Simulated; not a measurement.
# SrHfO3 (model cell, started as cubic perovskite with Hf in the octahedra): a soft mode frozen in, part 3 of 3

Which phase does SrHfO3 (model cell, started as cubic perovskite with Hf in the octahedra) fall into along its unstable mode, and how much energy does it gain?

DFT LDA, scalar-relativistic, plane waves, PAW; PAW set soft_1.

So far. Step 5 (Energy along the mode, all amplitudes (two of the runs …): The lowest of the steps tried is at 0.45 Å, 41.0 meV/atom below the parent; the bottom of the well need not coincide with a step. Step 7 (The new phase in its own primitive cell): The largest force component left is 0.35 meV/Å and the pressure is -0.002 GPa, within the tolerances set. The cell now holds 13.13 Å³/atom. The relaxed cell has a, b, c = 5.709, 8.019, 5.738 Å (conventional setting).

The structure was built from a prototype and need not be the compound's stable phase.

## 8. Modes of the new phase, k-mesh 6×6×6

A relaxed structure may still be a saddle point, so its zone-centre modes are computed. The response to a homogeneous field gives the Born charges and the dielectric tensor.

The input, input.yaml:

```yaml
crystal:
  lattice:
    - [-2.8545621022, 4.0093474045, 2.8687781587]
    - [2.8545621022, -4.0093474045, 2.8687781587]
    - [2.8545621022, 4.0093474045, -2.8687781587]
  atoms:
    - { symbol: Sr, position: [0.7607165294, 0.0107165294, 0.75] }
    - { symbol: Sr, position: [0.2392834706, 0.9892834706, 0.25] }
    - { symbol: Hf, position: [0.5, 0.5, 0.0] }
    - { symbol: Hf, position: [0.0, 0.5, 0.5] }
    - { symbol: O, position: [0.6669720712, 0.4169720712, 0.25] }
    - { symbol: O, position: [0.3330279288, 0.5830279288, 0.75] }
    - { symbol: O, position: [0.7957420254, 0.0, 0.2957420254] }
    - { symbol: O, position: [0.2042579746, 0.0, 0.7042579746] }
    - { symbol: O, position: [0.2042579746, 0.5, 0.2042579746] }
    - { symbol: O, position: [0.7957420254, 0.5, 0.7957420254] }
kpoints:
  mp_grid: { grid: [6, 6, 6] }
hamiltonian:
  xc: lda
  pseudopotentials: { kind: paw, paw: { folder: soft_1 }, xc_functional: pbe }
scf:
  occupations: { method: fixed }
output:
  eigenvalues: true
phonons:
  method: dfpt
  dielectric: true
  rigid_motions: translations
```

The run is started by

```console
dft run input.yaml --threads 8 --pin off --max-ram 16384MiB --backend cpu --events-out ev --progress --plain --runs-dir out
```

Numbers of over 12 decimals in the logs are rounded to 6 here.

The program printed:

```text
[...]
Crystal: 10 atoms, lattice volume = 131.332 Å³
Basis set: ecut = 420 eV, 2637 PW (Γ), exchange–correlation on 80×80×80 points (8 copies of the dense FFT grid, shifted against one another)
Bands: 65, of which v1, the nominal top of the filled ones, is band 54 counted from 1 (53 counted from 0)
Symmetry: 8 space group operations
k-points: 112 of 216 (irreducible under 1 space group operation, time reversal used)
[...]
SCF iter   1: F=—  HF=-41197.443638 eV  |F-HF|=—  |Δ(HF+E_count)|=         —  Δρ=9.07e-2  dr2=8.82e0  ethr=3.10e-3  ⟨swp⟩=5.1  Hψ=25124  notcnv=0  defer=813
[...]
SCF iter  13: F=-41194.845273 eV  HF=-41194.845273 eV  |F-HF|=1.46e-11  |Δ(HF+E_count)|=  1.09e-10  Δρ=1.48e-7  dr2=3.47e-11  ethr=1.00e-12  ⟨swp⟩=19.2  Hψ=58840  notcnv=0
SCF 1 converged in 13 iterations: F = -41194.845273 eV  dr2 = 3.47e-11
[...]
NSCF: frozen V_eff on 5 k-points
DFPT response loops at Γ: preconditioner auto → none (the input reference at scf.mixing.eps_inf says where Resta's filter doesn't serve); β = 0.50; Broyden in place of MSR1
SCF converged after 13 iterations
Free energy (F): -41194.845273 eV
[...]
Internal energy: -41194.845273 eV  (E = F + TS)
E sigma→0 (E₀):  -41194.845273 eV
Fermi energy:    10.526458 eV
[...]
--- Band table (eV; the first three rows and the last of 112) ---
  k-point 0: bands = [... 50 lower, 10.2700, 10.3491, 10.4619, 10.5265, 14.4817, 14.7775, 14.8916, 15.7423, ... 7 higher]
  k-point 1: bands = [... 50 lower, 10.1360, 10.2644, 10.3095, 10.3277, 14.8144, 15.0932, 15.1400, 16.1521, ... 7 higher]
  k-point 2: bands = [... 50 lower, 9.9687, 10.0625, 10.1138, 10.2392, 15.5686, 15.7593, 15.7807, 16.9032, ... 7 higher]
  k-point 111: bands = [... 50 lower, 9.8073, 10.2052, 10.2984, 10.4653, 14.9354, 16.2235, 16.5736, 17.2118, ... 7 higher]
--- Phonons (Γ-DFPT): 12 representative perturbations + reference, on 112 of 216 k-points (Σ response iterations 54) ---
  k mesh reduced under 1 symmetry operation, with k and −k counted as one. Each operation leaves every solved perturbation unchanged. A smaller set is not considered because the run solves the response to a homogeneous field
  ASR residual: 1.789e-4 → 0.000e0 eV/Å²; symmetrization residual: 1.481e-5 eV/Å²
  ASR residual per site (eV/Å²): 1.79e-4 1.79e-4 6.53e-5 6.53e-5 1.00e-5 1.00e-5 3.56e-5 3.56e-5 3.56e-5 3.56e-5
  Γ frequencies (cm⁻¹): 0.00 0.00 0.00 74.15 87.16 97.16 137.63 138.63 148.89 155.64 159.58 182.05 183.71 199.98 206.53 211.92 249.85 250.38 256.83 271.49 322.13 381.12 394.26 424.35 533.42 541.80 568.01 610.07 616.54 828.06
  ε∞ (high-frequency dielectric tensor):
        4.456124     0.000000     0.000000
        0.000000     4.473386     0.000000
        0.000000     0.000000     4.544096
  ε⁰ (static dielectric tensor: ions relaxed, cell fixed):
       49.564432     0.000000     0.000000
        0.000000    29.575718    -0.000000
        0.000000    -0.000000    23.435210
  ε⁰ − ε∞ (ionic part):
       45.108308     0.000000     0.000000
        0.000000    25.102332    -0.000000
        0.000000    -0.000000    18.891113
  softest optical mode at Γ: 74.15 cm⁻¹; the repairs (sum rule, projections) moved no ω² at Γ by more than (2.86 cm⁻¹)²
  Born effective charges Z* (e; rows j = field, columns β = displacement):
    site 0:
         2.50044    0.00000    0.00000
         0.00000    2.40169    0.00000
        -0.00000   -0.00000    2.63483
    site 1:
         2.50044    0.00000    0.00000
         0.00000    2.40169    0.00000
        -0.00000   -0.00000    2.63483
    site 2:
         5.59947    0.00000    0.00000
         0.00000    5.77580   -0.28222
        -0.00000    0.53037    5.79563
    site 3:
         5.59947    0.00000    0.00000
         0.00000    5.77580    0.28222
        -0.00000   -0.53037    5.79563
    site 4:
        -1.74751    0.00000    0.00000
         0.00000   -4.42916    0.00000
        -0.00000   -0.00000   -2.05826
    site 5:
        -1.74751   -0.00000    0.00000
         0.00000   -4.42916    0.00000
        -0.00000   -0.00000   -2.05826
    site 6:
        -3.17620    0.00000   -1.30584
         0.00000   -1.87417    0.00000
        -1.25487    0.00000   -3.18610
    site 7:
        -3.17620    0.00000   -1.30584
         0.00000   -1.87417    0.00000
        -1.25487   -0.00000   -3.18610
    site 8:
        -3.17620    0.00000    1.30584
         0.00000   -1.87417    0.00000
         1.25487   -0.00000   -3.18610
    site 9:
        -3.17620    0.00000    1.30584
         0.00000   -1.87417    0.00000
         1.25487    0.00000   -3.18610
  Z* charge neutrality: 1.650e-5 e pre-enforcement
  k-mesh period / interband length: 34.3 Å / 1.61 Å = 21.32 at k = (0.0000, 0.0000, 0.0000), direct gap 3.955 eV — 14 or more, which is no proof of convergence
  optical modes at Γ without the LO–TO term, one row a degenerate level:
      ω (cm⁻¹)  modes    IR ((D/Å)²/amu)
         74.15      1             0.0000
[...]
optical modes at Γ + LO–TO along q̂ = [1.0000, 0.0000, 0.0000]:
      ω (cm⁻¹)  modes    IR ((D/Å)²/amu)
[...]
optical modes at Γ + LO–TO along q̂ = [0.0000, 1.0000, 0.0000]:
      ω (cm⁻¹)  modes    IR ((D/Å)²/amu)
[...]
optical modes at Γ + LO–TO along q̂ = [0.0000, 0.0000, 1.0000]:
      ω (cm⁻¹)  modes    IR ((D/Å)²/amu)
[...]
271.49      1             0.0000
        302.12      1             0.6319
        381.12      1             0.0000
        394.26      1             0.0000
        424.35      1             0.0000
        434.22      1            12.6238
        533.42      1            32.8159
        541.80      1            37.9650
        610.07      1             0.0000
        616.54      1             0.0000
        729.14      1            78.8525
        828.06      1             0.0000
```

Elapsed: 5.6 min, on 8 threads of Arm Neoverse V2, shared host; peak memory 4 GiB; 43 min of CPU time.

Numbers from this step:

```yaml
sum_rule_residual_before_enforcement: 1.79e-4 eV/Å²
miss_of_the_charge_sum_rule: 1.65e-5 e
point_group: mmm
highest_optical_mode_at_the_zone_centre_no_lo_to_term: 828.1 cm⁻¹
lowest_optical_zone_centre_mode: 74.15 cm⁻¹
mean_high_frequency_dielectric_constant: 4.491
largest_born_charge_third_of_the_trace: 5.724 e
mean_static_dielectric_constant: 34.19
top_of_the_zone_centre_spectrum_with_the_field: 828.1 cm⁻¹
```

Without the LO-TO term. Patterns of degenerate modes are one choice out of their space. The modes at Γ (shares of kinetic energy by element, %):

| mode | frequency (cm⁻¹) | symmetry | Sr % | Hf % | O % |
| --- | --- | --- | --- | --- | --- |
| 1 | 0.0 | acoustic | 28 | 57 | 15 |
| 2 | 0.0 | acoustic | 28 | 57 | 15 |
| 3 | 0.0 | acoustic | 28 | 57 | 15 |
| 4 | 74.2 | B2g | 44 | 0 | 56 |
| 5 | 87.2 | B3u | 50 | 7 | 43 |
| 6 | 97.2 | B1g | 0 | 0 | 100 |
| 7 | 137.6 | B3g | 99 | 0 | 1 |
| 8 | 138.6 | B2u | 71 | 22 | 7 |
| 9 | 148.9 | B2g | 55 | 0 | 45 |
| 10 | 155.6 | Ag | 96 | 0 | 4 |
| 11 | 159.6 | B1u | 65 | 34 | 1 |
| 12 | 182.1 | B2u | 0 | 55 | 45 |
| 13 | 183.7 | B3u | 22 | 23 | 55 |
| 14 | 200.0 | B1u | 5 | 70 | 24 |
| 15 | 206.5 | Au | 0 | 63 | 37 |
| 16 | 211.9 | B3u | 0 | 13 | 87 |
| 17 | 249.8 | B1u | 0 | 31 | 69 |
| 18 | 250.4 | Au | 0 | 37 | 63 |
| 19 | 256.8 | B2u | 1 | 65 | 35 |
| 20 | 271.5 | Ag | 4 | 0 | 96 |
| 21 | 322.1 | B1u | 1 | 7 | 92 |
| 22 | 381.1 | B2g | 1 | 0 | 99 |
| 23 | 394.3 | B3g | 1 | 0 | 99 |
| 24 | 424.4 | Ag | 0 | 0 | 100 |
| 25 | 533.4 | B2u | 0 | 1 | 99 |
| 26 | 541.8 | B3u | 0 | 2 | 98 |
| 27 | 568.0 | B1u | 0 | 1 | 99 |
| 28 | 610.1 | B3g | 0 | 0 | 100 |
| 29 | 616.5 | B1g | 0 | 0 | 100 |
| 30 | 828.1 | B3g | 0 | 0 | 100 |

Displacements in mode 4 (74.2 cm⁻¹), the largest set to 1:
```
Sr1  0.45  0.00  0.00
Sr2 -0.45  0.00  0.00
Hf3  0.00  0.00  0.00
Hf4  0.00  0.00  0.00
O5  -1.00  0.00  0.00
O6   1.00  0.00  0.00
O7   0.00  0.46  0.00
O8   0.00 -0.46  0.00
O9   0.00  0.46  0.00
O10  0.00 -0.46  0.00
```

Displacements in mode 9 (148.9 cm⁻¹), the largest set to 1:
```
Sr1  0.68  0.00  0.00
Sr2 -0.68  0.00  0.00
Hf3  0.00  0.00  0.00
Hf4  0.00  0.00  0.00
O5   1.00  0.00  0.00
O6  -1.00  0.00  0.00
O7   0.00 -0.75  0.00
O8   0.00  0.75  0.00
O9   0.00 -0.75  0.00
O10  0.00  0.75  0.00
```

Optical modes at the zone centre, without and with the macroscopic field of the longitudinal modes; each column is sorted by frequency, so a row need not hold one and the same mode. Modes with and without the field, by row:

| rank among optical modes | no field (cm⁻¹) | q along (1, 0, 0) (cm⁻¹) | q along (0, 1, 0) (cm⁻¹) | q along (0, 0, 1) (cm⁻¹) |
| --- | --- | --- | --- | --- |
| 1 | 74.2 | 74.2 | 74.2 | 74.2 |
| 2 | 87.2 | 97.2 | 87.2 | 87.2 |
| 3 | 97.2 | 124.1 | 97.2 | 97.2 |
| 4 | 137.6 | 137.6 | 137.6 | 137.6 |
| 5 | 138.6 | 138.6 | 143.2 | 138.6 |
| 6 | 148.9 | 148.9 | 148.9 | 148.9 |
| 7 | 155.6 | 155.6 | 155.6 | 155.6 |
| 8 | 159.6 | 159.6 | 159.6 | 159.6 |
| 9 | 182.1 | 182.1 | 183.7 | 182.1 |
| 10 | 183.7 | 187.7 | 200 | 183.7 |
| 11 | 200 | 200 | 206.5 | 206.5 |
| 12 | 206.5 | 206.5 | 211.9 | 211.9 |
| 13 | 211.9 | 249.8 | 223.7 | 216.9 |
| 14 | 249.8 | 250.4 | 249.8 | 250.4 |
| 15 | 250.4 | 256.8 | 250.4 | 256.8 |
| 16 | 256.8 | 271.5 | 271.5 | 271.5 |
| 17 | 271.5 | 322.1 | 322.1 | 302.1 |
| 18 | 322.1 | 366.2 | 381.1 | 381.1 |
| 19 | 381.1 | 381.1 | 392.5 | 394.3 |
| 20 | 394.3 | 394.3 | 394.3 | 424.4 |
| 21 | 424.4 | 424.4 | 424.4 | 434.2 |
| 22 | 533.4 | 533.4 | 541.8 | 533.4 |
| 23 | 541.8 | 568 | 568 | 541.8 |
| 24 | 568 | 610.1 | 610.1 | 610.1 |
| 25 | 610.1 | 616.5 | 616.5 | 616.5 |
| 26 | 616.5 | 718.8 | 706.8 | 729.1 |
| 27 | 828.1 | 828.1 | 828.1 | 828.1 |

Born charge (rows field, columns displacement) (e), principal values of the symmetric part by kind of site:

| atom | atoms with these values | low | middle | high | mean |
| --- | --- | --- | --- | --- | --- |
| Sr1 | 2 | 2.40 | 2.50 | 2.63 | 2.51 |
| Hf3 | 2 | 5.60 | 5.66 | 5.91 | 5.72 |
| O5 | 2 | -4.43 | -2.06 | -1.75 | -2.74 |
| O7 | 4 | -4.46 | -1.90 | -1.87 | -2.75 |

In full for O5:

```
-1.75  0.00  0.00
 0.00 -4.43  0.00
 0.00  0.00 -2.06
```

High-frequency dielectric tensor:

```
4.46 0.00 0.00
0.00 4.47 0.00
0.00 0.00 4.54
```

Static dielectric tensor (ions relaxed, fixed cell):

```
49.56  0.00  0.00
 0.00 29.58  0.00
 0.00  0.00 23.44
```

Transverse modes. Lines of the infrared spectrum (strongest = 100):

| position (cm⁻¹) | lines merged | relative intensity |
| --- | --- | --- |
| 74 | 1 | 0.0 |
| 87 | 1 | 36 |
| 97 | 1 | 0.0 |
| 138 | 1 | 0.0 |
| 139 | 1 | 11 |
| 149 | 1 | 0.0 |
| 156 | 1 | 0.0 |
| 160 | 1 | 0.1 |
| 182 | 1 | 76 |
| 184 | 1 | 12 |
| 200 | 1 | 48 |
| 206 | 1 | 0.0 |
| 212 | 1 | 84 |
| 250 | 2 | 80 |
| 257 | 1 | 60 |
| 272 | 1 | 0.0 |
| 322 | 1 | 33 |
| 381 | 1 | 0.0 |
| 394 | 1 | 0.0 |
| 424 | 1 | 0.0 |
| 533 | 1 | 86 |
| 542 | 1 | 100 |
| 568 | 1 | 82 |
| 610 | 1 | 0.0 |
| 616 | 1 | 0.0 |
| 828 | 1 | 0.0 |

Before it was imposed, the acoustic sum rule was missed by 1.8e-4 eV/Å² and the charge sum rule by 1.7e-5 e. Small misses are needed for a sound result but don't prove that mesh and cutoff are converged. The lowest optical mode is real, 74.2 cm⁻¹.

## 9. What came out

```yaml
unstable_mode_of_the_parent: q = (-0.5, -0.5, -0.5), 187i cm⁻¹
depth_at_the_lowest_point_sampled: 41.0 meV/atom
largest_atomic_shift_at_that_point: 0.45 Å
space_group_reached_within_0p01_a: Imma
energy_gained_over_the_parent_first_relaxation_on_the_mesh_of_the_frozen_mode: 49.9 meV/atom
volume_per_atom_phase_reached: 13.1 Å³
gap_on_the_k_mesh_phase_reached: 3.96 eV
lowest_optical_zone_centre_mode_phase_reached: 74.2 cm⁻¹
highest_optical_mode_at_the_zone_centre_no_lo_to_term_phase_reached: 828 cm⁻¹
```

**Reading.** Along this mode the structure falls into Imma, 49.9 meV/atom below the parent. At the parent's cell the well is 41.05 meV/atom deep on the steps tried, with its lowest point at a shift of 0.45 Å. Relaxing atoms and cell changes the gain by +8.84 meV/atom against the lowest step (energies at zero smearing). The new phase has no imaginary mode at the zone centre of its cell; other wavevectors were not checked. Of the 4 patterns followed to their end from this parent, this one reaches the lowest energy. Each path keeps the symmetry of its pattern, so a lower phase may lie along a pattern not tried. Spin-orbit coupling is left out, which can matter for the heavy elements here. The PAW files were made for PBE and serve the other functionals too. The starting cell was built on a prototype and not taken from a measurement, so the phase need not exist.

[Logs are printed without paths, hosts, clocks, repeated set-up lines and the standing remarks that a program may print on its own settings, such as how far it seeks lower states.]

[Hosts, paths, dates, database ids (printed as entryN), source tags and the programs' standing remarks are cut or masked in the printed files.]
